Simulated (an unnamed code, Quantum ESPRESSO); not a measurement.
# 2H-WSSe, 1 layer: the energy at a withheld member of a series

How the rows were computed: Quantum ESPRESSO 7.5, PBE, GBRV ultrasoft. Cell and atoms are first relaxed; each strained cell is then held and the atoms relax in it. A periodic run with 15 Å of vacuum in the starting cell and a dipole correction gives the vacuum levels, and bands follow along a path. The bands are repeated with spin-orbit coupling and fully relativistic files. The series steps biaxial strain. Energies count from the lowest.

| biaxial strain | energy (eV) |
| --- | --- |
| -4 % | 0.1636 |
| -3 % | 0.0909 |
| -2 % | 0.0404 |
| -1 % | 0.0105 |
| 0 % | 0.0000 |
| 1 % | 0.0077 |
| 2 % | 0.0324 |
| 3 % | 0.0733 |

**Question.** What is the energy at 4 %?

**Worked estimate.** The rows at 2 % and 3 % give a slope of (0.0733 − (0.0324))/(3 − (2)) = 0.0409, so a straight line gives 0.1142 eV. A parabola through these and the row at 1 % gives 0.1304 eV.

What the calculation gave: 0.1293 eV. The line misses by −0.0151 and the parabola by +0.0011 eV. The parabola does better.

Caveats: Semilocal gaps are too small; the 1×1 cell can't ripple over many cells under compression as a free sheet would. These values are without spin-orbit coupling.

Wall times in the study that this comes from, which may hold more runs than are used here (WSeS, 3 atoms), all on 4 MPI ranks of Arm Neoverse V1, shared host:

| program | run | level | k-mesh | cutoff | runs | wall time |
| --- | --- | --- | --- | --- | --- | --- |
| Quantum ESPRESSO's pw.x | relaxation of atoms | PBE | 12×12×1 | 50 Ry | 9 | 26 s to 1.7 min each |
| Quantum ESPRESSO's pw.x | SCF | PBE | 12×12×1 | 40 Ry | 9 | 36 to 41 s each |
| Quantum ESPRESSO's pp.x | post-processing | PBE | – | – | 9 | 1.2 s each |
| Quantum ESPRESSO's pw.x | bands at fixed density | PBE | – | 40 Ry | 9 | 19 to 21 s each |
| Quantum ESPRESSO's pw.x | SCF | PBE, spin-orbit | 6×6×1 | 78 Ry | 9 | 56 to 65 s each |
| Quantum ESPRESSO's pw.x | bands at fixed density | PBE, spin-orbit | – | 78 Ry | 9 | 2.8 to 3.2 min each |

Each time is that of one step. Some steps read the files of earlier runs, which need not all be listed here.
